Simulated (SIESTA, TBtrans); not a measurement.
# 1,2-ethanediamine between adatoms on two Cu(111) faces, 3 x 3 cell: electron transport, first of a series, part 2 of 3

How does the conductance change along a series of junctions, the first being 1,2-ethanediamine between adatoms on two Cu(111) faces, 3 x 3 cell? The current runs along the third cell vector; the first and last atoms are layers of the leads.

SIESTA 5.4.2 and TBtrans 5.4.2; PBE, numerical atomic orbitals (SZP), PseudoDojo norm-conserving files converted to PSML; Green functions with half-infinite leads (the session's first sound run).

So far. Step 2 (One principal layer of the lead): SIESTA lists orbital radii in bohr. The longest on the lead's atoms, 6.29 bohr, is 3.33 Å, so two such orbitals overlap up to 6.66 Å; the nearest atoms of layers two apart are 8.54 Å apart. The projectors of the pseudopotentials let the Hamiltonian reach a little farther than the overlap.

In doubt: a PseudoDojo file used here is known to give poor structures and forces, which bears on pressures, cells, forces and phonons.

**3. Self-consistent junction, 0 V, 86 atoms, case carbon atoms 2**

This step: PBE, numerical atomic orbitals (SZP), PseudoDojo norm-conserving files converted to PSML; periodic run of the junction (SIESTA 5.4.2).

The junction runs as a periodic cell, and its Hamiltonian is saved for the transmission.

File DEV.fdf:

```
SystemLabel DEV
NumberOfAtoms 86
NumberOfSpecies 4
%block ChemicalSpeciesLabel
  1 29 Cu
  2 7 N
  3 1 H
  4 6 C
%endblock ChemicalSpeciesLabel
LatticeConstant 1.0 Ang
%block LatticeVectors
  7.721606 0.000000 0.000000
  3.860803 6.687107 0.000000
  0.000000 0.000000 25.956484
%endblock LatticeVectors
AtomicCoordinatesFormat Ang
%block AtomicCoordinatesAndAtomicSpecies
  0.000000 0.000000 1.050777 1
  1.286934 2.229036 1.050777 1
  2.573869 4.458071 1.050777 1
  2.573869 0.000000 1.050777 1
  3.860803 2.229036 1.050777 1
  5.147737 4.458071 1.050777 1
  5.147737 0.000000 1.050777 1
  6.434672 2.229036 1.050777 1
  7.721606 4.458071 1.050777 1
  1.286934 0.743012 3.152332 1
  2.573869 2.972048 3.152332 1
  3.860803 5.201083 3.152332 1
  3.860803 0.743012 3.152332 1
  5.147737 2.972048 3.152332 1
  6.434672 5.201083 3.152332 1
  6.434672 0.743012 3.152332 1
  7.721606 2.972048 3.152332 1
  9.008540 5.201083 3.152332 1
  2.573869 1.486024 5.253887 1
  3.860803 3.715059 5.253887 1
  5.147737 5.944095 5.253887 1
  5.147737 1.486024 5.253887 1
  6.434672 3.715059 5.253887 1
  7.721606 5.944095 5.253887 1
  7.721606 1.486024 5.253887 1
  9.008540 3.715059 5.253887 1
  10.295475 5.944095 5.253887 1
  3.860803 2.229036 7.145287 1
  3.426080 1.978040 9.050256 2
  2.487816 2.375766 9.090371 3
  3.301428 0.966610 9.090377 3
  4.315964 3.509807 10.154554 3
  5.197564 1.982886 10.154564 3
  4.195142 2.422082 10.210647 4
  3.526456 2.036014 11.542727 4
  3.405615 0.948292 11.598814 3
  2.524042 2.475226 11.598815 3
  5.233787 2.082299 12.662998 3
  4.420187 3.491465 12.663010 3
  4.295526 2.480036 12.703119 2
  3.860803 2.229036 14.608087 1
  1.286934 0.743012 16.499487 1
  2.573869 2.972048 16.499487 1
  3.860803 5.201083 16.499487 1
  3.860803 0.743012 16.499487 1
  5.147737 2.972048 16.499487 1
  6.434672 5.201083 16.499487 1
  6.434672 0.743012 16.499487 1
  7.721606 2.972048 16.499487 1
  9.008540 5.201083 16.499487 1
  2.573869 1.486024 18.601042 1
  3.860803 3.715059 18.601042 1
  5.147737 5.944095 18.601042 1
  5.147737 1.486024 18.601042 1
  6.434672 3.715059 18.601042 1
  7.721606 5.944095 18.601042 1
  7.721606 1.486024 18.601042 1
  9.008540 3.715059 18.601042 1
  10.295475 5.944095 18.601042 1
  0.000000 0.000000 20.702597 1
  1.286934 2.229036 20.702597 1
  2.573869 4.458071 20.702597 1
  2.573869 0.000000 20.702597 1
  3.860803 2.229036 20.702597 1
  5.147737 4.458071 20.702597 1
  5.147737 0.000000 20.702597 1
  6.434672 2.229036 20.702597 1
  7.721606 4.458071 20.702597 1
  1.286934 0.743012 22.804152 1
  2.573869 2.972048 22.804152 1
  3.860803 5.201083 22.804152 1
  3.860803 0.743012 22.804152 1
  5.147737 2.972048 22.804152 1
  6.434672 5.201083 22.804152 1
  6.434672 0.743012 22.804152 1
  7.721606 2.972048 22.804152 1
  9.008540 5.201083 22.804152 1
  2.573869 1.486024 24.905707 1
  3.860803 3.715059 24.905707 1
  5.147737 5.944095 24.905707 1
  5.147737 1.486024 24.905707 1
  6.434672 3.715059 24.905707 1
  7.721606 5.944095 24.905707 1
  7.721606 1.486024 24.905707 1
  9.008540 3.715059 24.905707 1
  10.295475 5.944095 24.905707 1
%endblock AtomicCoordinatesAndAtomicSpecies
XC.Functional GGA
XC.Authors PBE
PAO.BasisSize SZP
PAO.EnergyShift 0.01 Ry
PAO.SplitNorm 0.15
Mesh.Cutoff 300 Ry
ElectronicTemperature 300 K
Spin non-polarized
MaxSCFIterations 200
SCF.MustConverge true
SCF.DM.Tolerance 0.0001
SCF.H.Tolerance 0.001 eV
SCF.Mixer.Method Pulay
SCF.Mixer.Weight 0.05
SCF.Mixer.History 10
WriteMullikenPop 1
%block kgrid.MonkhorstPack
  4 0 0 0.0
  0 4 0 0.0
  0 0 2 0.0
%endblock kgrid.MonkhorstPack
%block TS.Elecs
  Left
  Right
%endblock TS.Elecs
%block TS.Elec.Left
  HS ELEC.TSHS
  chemical-potential Left
  semi-inf-direction -A3
  electrode-position 1
  bulk false
  Eta 0.0001 eV
  Out-of-core true
  tbt.Out-of-core false
%endblock TS.Elec.Left
%block TS.Elec.Right
  HS ELEC.TSHS
  chemical-potential Right
  semi-inf-direction +A3
  electrode-position end -1
  bulk false
  Eta 0.0001 eV
  Out-of-core true
  tbt.Out-of-core false
%endblock TS.Elec.Right
%block TS.ChemPots
  Left
  Right
%endblock TS.ChemPots
%block TS.ChemPot.Left
  mu V/2
  contour.eq
    begin
      C-Left
      T-Left
    end
%endblock TS.ChemPot.Left
%block TS.Contour.C-Left
  part circle
  from -130.0 eV + V/2 to -10 kT + V/2
  points 40
  method g-legendre
%endblock TS.Contour.C-Left
%block TS.Contour.T-Left
  part tail
  from prev to inf
  points 10
  method g-fermi
%endblock TS.Contour.T-Left
%block TS.ChemPot.Right
  mu -V/2
  contour.eq
    begin
      C-Right
      T-Right
    end
%endblock TS.ChemPot.Right
%block TS.Contour.C-Right
  part circle
  from -130.0 eV - V/2 to -10 kT - V/2
  points 40
  method g-legendre
%endblock TS.Contour.C-Right
%block TS.Contour.T-Right
  part tail
  from prev to inf
  points 10
  method g-fermi
%endblock TS.Contour.T-Right
TS.Elecs.Neglect.Principal true
TS.Contours.Eq.Pole 2.5 eV
%block TS.Contours.nEq
  neq
%endblock TS.Contours.nEq
%block TS.Contour.nEq.neq
  part line
  from -|V|/2 - 5 kT to |V|/2 + 5 kT
  delta 0.02 eV
  method mid-rule
%endblock TS.Contour.nEq.neq
SaveElectrostaticPotential true
DM.UseSaveDM true
SolutionMethod diagon
TS.HS.Save true
```

Started as:

```console
$ OMP_NUM_THREADS=1 mpirun -n 4 siesta DEV.fdf > s0.scf0.out
```

What it wrote:

```text
[set-up: chosen lines alone; mixer, timer, moment and ruler lines and repeats of a warning are left out throughout]
                           *  WELCOME TO SIESTA  *
reinit: Reading from file DEV.fdf
reinit: System Label: DEV
Semicore shell(s) with  8 electrons included in the valence for Cu
# WARNING: This information might be incomplete!
siesta: System type = bulk
initatomlists: Number of atoms, orbitals, and projectors:     86  1030  1404
redata: Spin configuration                          = none
redata: Mesh Cutoff                                 =   300.0000 Ry
redata: Max. number of SCF Iter                     =      200
Total number of electrons:  1432.000000
siesta: k-grid: Number of k-points = 23
Attempting to read DM from file... Failed...
InitMesh: MESH = 72 x 72 x 288 = 1492992
InitMesh: Mesh cutoff (required, used) =   300.000   320.398 Ry
[...]
iscf     Eharris(eV)        E_KS(eV)     FreeEng(eV)     dDmax    Ef(eV) dHmax(eV)
   scf:    1  -372776.864146  -379428.787782  -379429.127410  1.116221  3.365062183.985231
   scf:    2  -319512.018841  -364278.695975  -364278.928862  1.810553  2.368383428.039991
   scf:    3  -373421.858500  -381480.071688  -381480.288720  1.828481  1.352762114.137077
   scf:    4  -382030.937045  -382316.745151  -382316.837564  0.251577  0.686526 30.471310
   scf:    5  -382553.744542  -382454.043996  -382454.156088  0.088993  0.234453 18.230653
   scf:    6  -382616.727126  -382597.352984  -382597.448298  0.244750 -1.245099 23.235835
   scf:    7  -382661.453707  -382642.438454  -382642.506188  0.081568 -1.699998 16.556060
   scf:    8  -382700.291102  -382676.856985  -382676.911699  0.075464 -2.006112  6.164647
   scf:    9  -382691.193698  -382689.812276  -382689.887463  0.032331 -1.941853  5.496632
   scf:   10  -382689.222461  -382690.477996  -382690.555726  0.021042 -1.761042  4.986691
   scf:   11  -382691.771781  -382692.552511  -382692.625235  0.013483 -1.640708  1.012588
   scf:   12  -382691.238738  -382692.042524  -382692.112244  0.009685 -1.578047  2.707595
   scf:   13  -382691.183006  -382692.428500  -382692.498220  0.007392 -1.598838  1.782148
   scf:   14  -382692.575574  -382692.703610  -382692.775831  0.006690 -1.539936  0.485942
   scf:   15  -382692.694775  -382692.724370  -382692.798367  0.002391 -1.533443  0.325229
   scf:   16  -382692.741841  -382692.740390  -382692.813771  0.002871 -1.532241  0.065104
   scf:   17  -382692.741041  -382692.741257  -382692.814977  0.000427 -1.535023  0.034124
   scf:   18  -382692.741055  -382692.741317  -382692.814996  0.000520 -1.539266  0.048635
   scf:   19  -382692.740935  -382692.741427  -382692.815304  0.000337 -1.537116  0.042728
   scf:   20  -382692.741730  -382692.741617  -382692.815490  0.000389 -1.540171  0.016959
   scf:   21  -382692.741644  -382692.741636  -382692.815546  0.000203 -1.541317  0.008943
   scf:   22  -382692.741607  -382692.741627  -382692.815587  0.000217 -1.542560  0.004184
   scf:   23  -382692.741634  -382692.741630  -382692.815591  0.000021 -1.542747  0.003409
   scf:   24  -382692.741626  -382692.741629  -382692.815595  0.000047 -1.543171  0.002368
   scf:   25  -382692.741630  -382692.741630  -382692.815596  0.000014 -1.543305  0.001661
   scf:   26  -382692.741633  -382692.741632  -382692.815597  0.000015 -1.543500  0.001287
   scf:   27  -382692.741641  -382692.741636  -382692.815597  0.000018 -1.543733  0.000411
SCF Convergence by DM+H criterion
max |DM_out - DM_in|         :     0.0000182331
max |H_out - H_in|      (eV) :     0.0004111855
SCF cycle converged after 27 iterations
[...]
siesta: E_KS(eV) =          -382692.7416
[...]
Max    2.196089    constrained
[...]
siesta: Final energy (eV):
siesta:  Band Struct. =  -52925.885705
siesta:       Kinetic =  175119.811648
siesta:       Hartree =  881982.648892
siesta:         Edftu =       0.000000
siesta:       Eso     =       0.000000
siesta:    Ext. field =       0.000000
siesta:         Exch. =  -44830.298455
siesta:         Corr. =   -2381.658348
siesta:     Bulk bias =       0.000000
siesta:   Exch.-corr. =  -47211.956803
siesta:  Ion-electron =-1943173.925361
siesta:       Ion-ion =  550590.679988
siesta:       Ekinion =       0.000000
siesta: D3 dispersion =       0.000000
siesta:         Total = -382692.741636
siesta:         Fermi =      -1.543733
[...]
WARNING: BASIS_ENTHALPY and BASIS_HARRIS_ENTHALPY files are deprecated. They will be removed in future releases.
[...]
dhscf: Vacuum level (max, mean) =    1.213955    0.416921 eV
[...]
Job completed
Job completed
```

Elapsed: 16 min, on 4 MPI ranks of Arm Neoverse V1, shared host; peak memory 1.4 GiB.

Numbers from this step:

- free energy: -382692.8156 eV
- Fermi energy: -1.544 eV
- orbitals: 1030

This run is periodic; the leads' self-energies come in only at the next step. The largest force on an atom between the electrode layers is 2.3 eV/Å, so this geometry lies well off its minimum at this level.

**4. Transmission at zero bias, 86 atoms, case carbon atoms 2**

This step: PBE, numerical atomic orbitals (SZP), PseudoDojo norm-conserving files converted to PSML; Hamiltonian of the periodic cell between leads' self-energies (TBtrans 5.4.2).

T(E) comes from the Green function of the saved Hamiltonian with both leads attached, energy by energy.

File TBT.fdf:

```
TS.Voltage 0 eV
TBT.HS DEV.TSHS
%block TBT.k
  4 0 0 0.0
  0 4 0 0.0
  0 0 1 0.0
%endblock TBT.k
%block TBT.Contour.line
  from -1.02 eV to 1.02 eV
  delta 0.04 eV
  method mid-rule
%endblock TBT.Contour.line
TBT.T.Bulk true
TBT.DOS.Gf true
TBT.T.Eig 3
TBT.Elecs.Eta 0.0001 eV
%include DEV.fdf
```

Started as:

```console
$ OMP_NUM_THREADS=1 mpirun -n 4 tbtrans TBT.fdf > s0.tbt0.out
```

What it wrote:

```text
[set-up: chosen lines alone; mixer, timer, moment and ruler lines and repeats of a warning are left out throughout]
                           *  WELCOME TO TBtrans  *
reinit: Reading from file TBT.fdf
reinit: System Label: DEV
tbt: Number of transport k-points = 10
tbt: Electronic temperature (reference)             =  300.0000 K
tbt: No applied bias
tbt:           >> Electrodes <<
tbt: >> Left
tbt:   Chemical shift                               =    0.000000 eV
tbt:   Electronic temperature                       =  300.000000 K
tbt:   Electrode self-energy imaginary Eta          =  0.1000E-03 eV
tbt: >> Right
tbt:   Chemical shift                               =    0.000000 eV
tbt:   Electronic temperature                       =  300.000000 K
tbt:   Electrode self-energy imaginary Eta          =  0.1000E-03 eV
ts:              >> TBtrans contour <<
 Left principal cell is perfect!
 Right principal cell is perfect!
Region (32): [A]-device
  [ 28 -- 59 ]
  [ 1 -- 27 ]
  [ 28 -- 37 ]
  [ 60 -- 86 ]
  [ 41 -- 59 ]
Region (3): [TRI] device region
tbt: [memory] sum of electrode and sparse: 32.636 MB
tbt: Estimated file size of DEV.TBT.nc: 2.027 MB
[...]
Currents (ensure entire Fermi function window):
Left -> Right, V [V] / I [A]:  0.00000     V /  0.00000     A
Left -> Right, V [V] / P [W]:  0.00000     V /  0.00000     W
```

Elapsed: 9.5 min, on 4 MPI ranks; peak memory 0.42 GiB.

Numbers from this step:

```yaml
transmission_at_the_fermi_level: 0.01956
open_channels_of_the_lead: 7.310
conductance: 0.01593 G₀
```

One spin. Transmission against energy, zero at the Fermi level:

energy (eV), transmission and a bar from the least value:
```
   -1.000     0.0080 ####
   -0.920     0.0080 ####
   -0.880     0.0080 ####
   -0.800     0.0082 ####
   -0.720     0.0140 #############
   -0.680     0.0181 ####################
   -0.640     0.0174 ###################
   -0.600     0.0125 ###########
   -0.520     0.0084 #####
   -0.440     0.0084 #####
   -0.360     0.0090 ######
   -0.320     0.0094 ######
   -0.240     0.0104 ########
   -0.160     0.0121 ###########
   -0.120     0.0137 #############
   -0.040     0.0247 ##############################
    0.000     0.0196 ######################
    0.040     0.0076 ####
    0.120     0.0055 
    0.160     0.0055 
    0.240     0.0057 #
    0.320     0.0062 #
    0.360     0.0064 ##
    0.440     0.0069 ###
    0.520     0.0075 ###
    0.600     0.0082 #####
    0.640     0.0086 #####
    0.720     0.0095 #######
    0.800     0.0106 ########
    0.880     0.0119 ##########
    0.920     0.0055 
    1.000     0.0053
```

At the mean Fermi level; k in fractions of b1, b2. Transmission by k:

| k1 | k2 | weight | t |
| --- | --- | --- | --- |
| -0.25 | -5.90e-19 | 0.125 | 0.04147 |
| 0 | 0 | 0.0625 | 1.64e-4 |
| 0.5 | 1.18e-18 | 0.0625 | 0.007694 |
| -0.25 | 0.25 | 0.125 | 0.007855 |
| 0 | 0.25 | 0.125 | 0.04147 |
| 0.25 | 0.25 | 0.125 | 0.03608 |
| 0.5 | 0.25 | 0.125 | 0.008824 |
| -0.25 | 0.5 | 0.125 | 0.008824 |
| 0 | 0.5 | 0.0625 | 0.007694 |
| 0.5 | 0.5 | 0.0625 | 0.008315 |

One spin. Open channels of the lead against energy, zero at the Fermi level:

| energy (eV) | open channels of the lead |
| --- | --- |
| -1.000 | 5.69 |
| -0.960 | 5.69 |
| -0.880 | 5.69 |
| -0.840 | 5.69 |
| -0.800 | 5.69 |
| -0.720 | 5.81 |
| -0.680 | 5.81 |
| -0.640 | 5.81 |
| -0.560 | 5.81 |
| -0.520 | 5.82 |
| -0.440 | 6.56 |
| -0.400 | 6.56 |
| -0.360 | 6.56 |
| -0.280 | 7.31 |
| -0.240 | 7.68 |
| -0.200 | 7.68 |
| -0.120 | 7.68 |
| -0.080 | 7.68 |
| -0.040 | 7.68 |
| 0.000 | 7.31 |
| 0.040 | 7.31 |
| 0.080 | 7.31 |
| 0.120 | 7.31 |
| 0.200 | 7.31 |
| 0.240 | 7.31 |
| 0.280 | 7.31 |
| 0.360 | 7.31 |
| 0.400 | 7.31 |
| 0.440 | 7.31 |
| 0.520 | 7.31 |
| 0.560 | 7.31 |
| 0.640 | 7.31 |
| 0.680 | 7.31 |
| 0.720 | 7.31 |
| 0.800 | 7.31 |
| 0.840 | 7.31 |
| 0.880 | 7.31 |
| 0.960 | 7.31 |
| 1.000 | 7.31 |

Table of eigenchannel transmission by energy, zero at the Fermi level:

| energy (eV) | channel 1 | channel 2 |
| --- | --- | --- |
| -1.000 | 0.00801 | 1.1e-5 |
| -0.920 | 0.00795 | 8.8e-6 |
| -0.800 | 0.00817 | 6.9e-6 |
| -0.720 | 0.0140 | 6.4e-6 |
| -0.600 | 0.0125 | 5.5e-6 |
| -0.520 | 0.00841 | 5.0e-6 |
| -0.440 | 0.00838 | 5.3e-6 |
| -0.320 | 0.00939 | 5.1e-6 |
| -0.240 | 0.0104 | 5.8e-6 |
| -0.160 | 0.0121 | 6.5e-6 |
| -0.040 | 0.0247 | 6.8e-6 |
| 0.000 | 0.0195 | 7.0e-6 |
| 0.040 | 0.00761 | 6.9e-6 |
| 0.160 | 0.00546 | 5.2e-6 |
| 0.240 | 0.00574 | 4.5e-6 |
| 0.320 | 0.00615 | 4.4e-6 |
| 0.440 | 0.00690 | 4.3e-6 |
| 0.520 | 0.00751 | 4.4e-6 |
| 0.600 | 0.00823 | 4.5e-6 |
| 0.720 | 0.00954 | 4.8e-6 |
| 0.800 | 0.0106 | 5.1e-6 |
| 0.920 | 0.00549 | 6.4e-6 |
| 1.000 | 0.00526 | 4.3e-6 |

The conductance is 0.0159 G0. That is a thermal mean; T at the Fermi level itself gives 0.0196 G0, and T(E) is not smooth near it. At the Fermi level one eigenchannel carries it, with T = 0.020 (means over the transverse mesh). By hand: With G0 = 2e²/h = 77.48 µS, G = 0.0159 × 77.48 µS = 1.23 µS, a resistance of 810 kΩ a cell.

**5. The junction at zero bias, 92 atoms, case carbon atoms 4**

This step: PBE, numerical atomic orbitals (SZP), PseudoDojo norm-conserving files converted to PSML; periodic run of the junction (SIESTA 5.4.2).

System of this step: 1,4-butanediamine between adatoms on two Cu(111) faces, 3 x 3 cell. The cell holds 92 atoms: 74 Cu, 2 N, 12 H and 4 C. Its edges and angles: a = 7.722 Å, b = 7.722 Å, c = 28.402 Å, α = 90.0°, β = 90.0°, γ = 60.0°. Regions: left electrode layer, 27 atoms (27 Cu); scattering region, 38 atoms (20 Cu, 2 N, 12 H and 4 C); right electrode layer, 27 atoms (27 Cu). The structure's axis is c.

Changed here: carbon atoms 4.

Edit DEV.fdf of step 3 so:

```diff
@@ -1,3 +1,3 @@
 SystemLabel DEV
-NumberOfAtoms 86
+NumberOfAtoms 92
 NumberOfSpecies 4
@@ -13,3 +13,3 @@
   3.860803 6.687107 0.000000
-  0.000000 0.000000 25.956484
+  0.000000 0.000000 28.402486
 %endblock LatticeVectors
@@ -45,60 +45,11 @@
   3.860803 2.229036 7.145287 1
-  3.426080 1.978040 9.050256 2
-  2.487816 2.375766 9.090371 3
-  3.301428 0.966610 9.090377 3
-  4.315964 3.509807 10.154554 3
-  5.197564 1.982886 10.154564 3
-  4.195142 2.422082 10.210647 4
-  3.526456 2.036014 11.542727 4
-  3.405615 0.948292 11.598814 3
-  2.524042 2.475226 11.598815 3
-  5.233787 2.082299 12.662998 3
-  4.420187 3.491465 12.663010 3
-  4.295526 2.480036 12.703119 2
-  3.860803 2.229036 14.608087 1
-  1.286934 0.743012 16.499487 1
-  2.573869 2.972048 16.499487 1
-  3.860803 5.201083 16.499487 1
-  3.860803 0.743012 16.499487 1
-  5.147737 2.972048 16.499487 1
-  6.434672 5.201083 16.499487 1
-  6.434672 0.743012 16.499487 1
-  7.721606 2.972048 16.499487 1
-  9.008540 5.201083 16.499487 1
-  2.573869 1.486024 18.601042 1
-  3.860803 3.715059 18.601042 1
-  5.147737 5.944095 18.601042 1
-  5.147737 1.486024 18.601042 1
-  6.434672 3.715059 18.601042 1
-  7.721606 5.944095 18.601042 1
-  7.721606 1.486024 18.601042 1
-  9.008540 3.715059 18.601042 1
-  10.295475 5.944095 18.601042 1
-  0.000000 0.000000 20.702597 1
-  1.286934 2.229036 20.702597 1
-  2.573869 4.458071 20.702597 1
-  2.573869 0.000000 20.702597 1
-  3.860803 2.229036 20.702597 1
-  5.147737 4.458071 20.702597 1
-  5.147737 0.000000 20.702597 1
-  6.434672 2.229036 20.702597 1
-  7.721606 4.458071 20.702597 1
-  1.286934 0.743012 22.804152 1
-  2.573869 2.972048 22.804152 1
-  3.860803 5.201083 22.804152 1
-  3.860803 0.743012 22.804152 1
-  5.147737 2.972048 22.804152 1
-  6.434672 5.201083 22.804152 1
-  6.434672 0.743012 22.804152 1
-  7.721606 2.972048 22.804152 1
-  9.008540 5.201083 22.804152 1
-  2.573869 1.486024 24.905707 1
-  3.860803 3.715059 24.905707 1
-  5.147737 5.944095 24.905707 1
-  5.147737 1.486024 24.905707 1
-  6.434672 3.715059 24.905707 1
-  7.721606 5.944095 24.905707 1
-  7.721606 1.486024 24.905707 1
-  9.008540 3.715059 24.905707 1
-  10.295475 5.944095 24.905707 1
+  3.372240 1.946963 9.032779 2
+  2.434539 2.345193 9.071289 3
+[... 56 atom lines left out ...]
+  5.147737 1.486024 27.351708 1
+  6.434672 3.715059 27.351708 1
+  7.721606 5.944095 27.351708 1
+  7.721606 1.486024 27.351708 1
+  9.008540 3.715059 27.351708 1
+  10.295475 5.944095 27.351708 1
 %endblock AtomicCoordinatesAndAtomicSpecies
```

Atom lines that are left out differ too.

Started as:

```console
$ OMP_NUM_THREADS=1 mpirun -n 4 siesta DEV.fdf > s1.scf0.out
```

What it wrote:

```text
[...]
initatomlists: Number of atoms, orbitals, and projectors:     92  1064  1440
siesta: k-grid: Number of k-points = 23
Attempting to read DM from file... Failed...
InitMesh: MESH = 72 x 72 x 300 = 1555200
[...]
iscf     Eharris(eV)        E_KS(eV)     FreeEng(eV)     dDmax    Ef(eV) dHmax(eV)
[...]
scf:   25  -383081.176215  -383081.176196  -383081.249582  0.000149 -1.526356  0.009253
   scf:   26  -383081.176174  -383081.176188  -383081.249614  0.000246 -1.527652  0.004614
   scf:   27  -383081.176141  -383081.176165  -383081.249619  0.000109 -1.528040  0.001335
   scf:   28  -383081.176167  -383081.176166  -383081.249619  0.000004 -1.528089  0.000715
[...]
SCF Convergence by DM+H criterion
max |DM_out - DM_in|         :     0.0000040348
max |H_out - H_in|      (eV) :     0.0007153054
SCF cycle converged after 28 iterations
siesta:         Total = -383081.176166
siesta:         Fermi =      -1.528089
dhscf: Vacuum level (max, mean) =    1.170981    0.136959 eV
Job completed
```

Run time: 17 min. Hardware: 4 MPI ranks; peak memory 1.4 GiB.

The largest force on an atom between the electrode layers is 2.5 eV/Å, so this geometry lies well off its minimum at this level.

(Part 2 of 3 ends here.)

[Logs are printed without paths, hosts, clocks, repeated set-up lines and the standing remarks that a program may print on its own settings, such as how far it seeks lower states.]

[Hosts, paths, dates, database ids (printed as entryN), source tags and the programs' standing remarks are cut or masked in the printed files.]

[The hand estimate by Mott's formula is printed only where it lies within 25 % of the full integral.]
